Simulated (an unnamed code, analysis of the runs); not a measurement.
# Scatterers in a Ir chain started as a strip of triangles, part 3 of 3

Wanted: T(E), conductance and thermopower of the chain with each of a few defects.

unnamed code; DFT PBE, plane waves, PAW; relaxation of a chain's period (the session's first sound run).

So far, conductance of the junction (G₀): step 5 (transmission between the leads, 18 atoms, defect one Ir replaced by Os) 1.98; step 7 (transmission, 20 atoms, defect abrupt collinear domain wall) 6.64.

## (8) Landauer integrals, 20 atoms (continued)

T(E) held rigid; rough near sharp steps of T(E). The conductance at 300 K by shift of the leads' level:

```csv
shift of the leads' level (eV),conductance at 300 K (G₀)
-1.65,4.99
-1.55,4.99
-1.40,4.99
-1.30,4.98
-1.20,5.09
-1.10,6.15
-0.95,6.42
-0.85,5.63
-0.75,5.80
-0.65,5.90
-0.50,5.75
-0.40,5.02
-0.30,5.35
-0.15,5.91
-0.05,6.43
0.05,6.68
0.15,6.40
0.30,4.99
0.40,4.95
0.50,4.95
0.65,4.82
0.75,4.24
0.85,3.97
0.95,3.94
1.10,3.83
1.20,3.36
1.30,3.01
1.40,2.99
1.55,2.98
1.65,2.97
```

T(E) held rigid; rough near sharp steps of T(E). Table of thermopower at 300 K by shift of the leads' level:

```csv
shift of the leads' level (eV),thermopower at 300 K (μV/K)
-1.65,-0.0814
-1.55,-0.00929
-1.40,0.0400
-1.30,0.0384
-1.20,-7.01
-1.10,-12.4
-0.95,7.84
-0.85,5.89
-0.75,-3.66
-0.65,-0.102
-0.50,4.09
-0.40,10.7
-0.30,-11.4
-0.15,-3.33
-0.05,-6.15
0.05,0.125
0.15,7.91
0.30,4.31
0.40,0.00677
0.50,0.0872
0.65,4.71
0.75,9.93
0.85,1.33
0.95,0.559
1.10,4.13
1.20,13.5
1.30,2.22
1.40,0.161
1.55,0.218
1.65,0.585
```

The two levels move by half the bias each and T(E) is held rigid. Table of current from the zero-bias T(E) by bias:

```csv
bias (V),current from the zero-bias T(E) (μA)
0.000,0
0.100,51.2
0.200,101
0.300,150
0.400,196
0.500,240
0.600,282
0.700,321
0.800,359
0.900,398
1.000,439
1.100,481
1.200,523
1.300,564
1.400,606
1.500,645
1.600,683
1.700,720
1.800,758
1.900,797
2.000,838
```

The thermopower is -2.70 μV/K. The Lorenz ratio is 0.97, where the Wiedemann-Franz law gives 1. Moving the level by up to 0.1 eV either way gives -6.3 to 3.1 μV/K.

## (9) A repeat with changed settings

This step: DFT PBE, plane waves, PAW; transmission of a junction in a chain; changed: scf.occupations.width = null, scf.occupations.method = "tetrahedron_uncorrected" (unnamed code).

System of this step: Ir chain started as a strip of triangles, one Ir replaced by Os. The cell holds 18 atoms: 17 Ir and 1 Os. Cell: a = 9.000 Å, b = 7.500 Å, c = 21.940 Å, α = 90.0°, β = 90.0°, γ = 90.0°. Regions: held atoms, 12 atoms (12 Ir); free atoms, 6 atoms (5 Ir and 1 Os). Vacuum lies along a and b. The structure's axis is c.

The atoms of the transmission run (one Ir replaced by Os) are kept and the input is varied, to see whether the result depends on it. The ELF is not written this time.

Contents of input.yaml:

```yaml
crystal:
  lattice:
    - [9.0, 0.0, 0.0]
    - [0.0, 7.5, 0.0]
    - [0.0, 0.0, 21.9395190762]
  atoms:
    - { symbol: Ir, position: [0.375548242, 0.5, -1.0e-10], spin: 0.5 }
    - { symbol: Ir, position: [0.624451758, 0.5, 0.0555555559], spin: 0.5 }
    - { symbol: Ir, position: [0.375548242, 0.5, 0.1111111109], spin: 0.5 }
    - { symbol: Ir, position: [0.624451758, 0.5, 0.1666666669], spin: 0.5 }
    - { symbol: Ir, position: [0.375548242, 0.5, 0.2222222219], spin: 0.5 }
    - { symbol: Ir, position: [0.624451758, 0.5, 0.2777777779], spin: 0.5 }
    - { symbol: Ir, position: [0.3820847272, 0.5, 0.3366427387], spin: 0.24 }
    - { symbol: Ir, position: [0.7384569437, 0.5, 0.3758366929], spin: 0.13 }
    - { symbol: Os, position: [0.5083238885, 0.5, 0.4295051137], spin: 0.25 }
    - { symbol: Ir, position: [0.7189265192, 0.5, 0.4982811417], spin: 0.13 }
    - { symbol: Ir, position: [0.3512535417, 0.5, 0.5125534295], spin: 0.45 }
    - { symbol: Ir, position: [0.5548629325, 0.5, 0.5834491586], spin: 0.49 }
    - { symbol: Ir, position: [0.375548242, 0.5, 0.6666666669], spin: 0.5 }
    - { symbol: Ir, position: [0.624451758, 0.5, 0.7222222219], spin: 0.5 }
    - { symbol: Ir, position: [0.375548242, 0.5, 0.7777777779], spin: 0.5 }
    - { symbol: Ir, position: [0.624451758, 0.5, 0.8333333329], spin: 0.5 }
    - { symbol: Ir, position: [0.375548242, 0.5, 0.8888888889], spin: 0.5 }
    - { symbol: Ir, position: [0.624451758, 0.5, 0.9444444444], spin: 0.5 }
magnetization:
  spin_polarized: true
kpoints:
  mp_grid: { grid: [1, 1, 6] }
scf:
  occupations: { method: tetrahedron_uncorrected }
hamiltonian:
  xc: pbe
output:
  transmission:
    e_range: [-2, 2]
    de: 0.035
    kmesh: [1, 1]
    reduced_basis: true
    leads: [[16, 0]]
  dos: { projected: true, e_range: [-4, 3] }
  write_potential: true
  write_density: true
  volumetric_format: npy
```

Launch:

```
> dft run input.yaml --threads 4 --pin off --max-ram 8192MiB --backend cpu --events-out ev --progress --plain --runs-dir out
```

The job ended after 3.3 min (4 threads of Intel Xeon 6975P-C (Granite Rapids), shared host; peak memory 5.2 GiB).

Residual by cycle:

cycle, log10 residual and a bar from the least value:
```
        1        1.7 ##########################
       10        2.5 ##############################
       19        2.0 ############################
       28       -1.2 #############
       37       -0.8 ##############
       46       -1.9 #########
       55       -2.4 #######
       64       -2.2 ########
       73       -0.3 #################
       82       -1.6 ###########
       91       -2.7 #####
      100       -3.9
```

The run stopped without converging, so none of its numbers is a property of the system.

After 100 cycles the residual stands at 1.4e-4, still falling.

The program's message: “Error: did not converge after 100 iterations: dr2 = 1.38e-4 (threshold 1.00e-7), under the density mixer `msr1`, which `scf.mixing.algorithm: auto` chose by the deck's other keys (type `scf.mixing.alg …”

## (10) Outcome

```yaml
conductance_of_the_perfect_wire: 7.98 G₀
conductance_one_ir_replaced_by_os: 1.98 G₀
thermopower_one_ir_replaced_by_os: 2.41 μV/K
conductance_abrupt_collinear_domain_wall: 6.64 G₀
thermopower_abrupt_collinear_domain_wall: -2.70 μV/K
```

In words: The lowest conductance comes with one Ir replaced by Os (1.98 G₀) and the highest with abrupt collinear domain wall (6.64 G₀). With one Ir replaced by Os, 26 % of the conductance of that run's own lead (7.73 G₀) is left. With abrupt collinear domain wall, 84 % of the conductance of that run's own lead (7.87 G₀) is left. Transport is coherent and elastic here: the atoms are frozen, so scattering by vibrations plays no part. With one Ir replaced by Os several atoms of the wire itself moved far in the relaxation, so the changed stretch between the held leads may scatter as well as the defect. The free region is short: held atoms still bear up to 1.4 eV/Å after a relaxation, and in that cell it isn't centred on the defect. Spin-orbit coupling is left out, which matters for the bands of heavy atoms. No search over magnetic orders was made; another may lie lower. In 2 runs the program finds the step of the lead's Hamiltonian too large, so longer leads may change the transmission. One term of the program's error estimate for a conductance, of a junction or of the perfect wire, reaches 23 % in this session.

[Logs are printed without paths, hosts, clocks, repeated set-up lines and the standing remarks that a program may print on its own settings, such as how far it seeks lower states.]

[Hosts, paths, dates, database ids (printed as entryN), source tags and the programs' standing remarks are cut or masked in the printed files.]
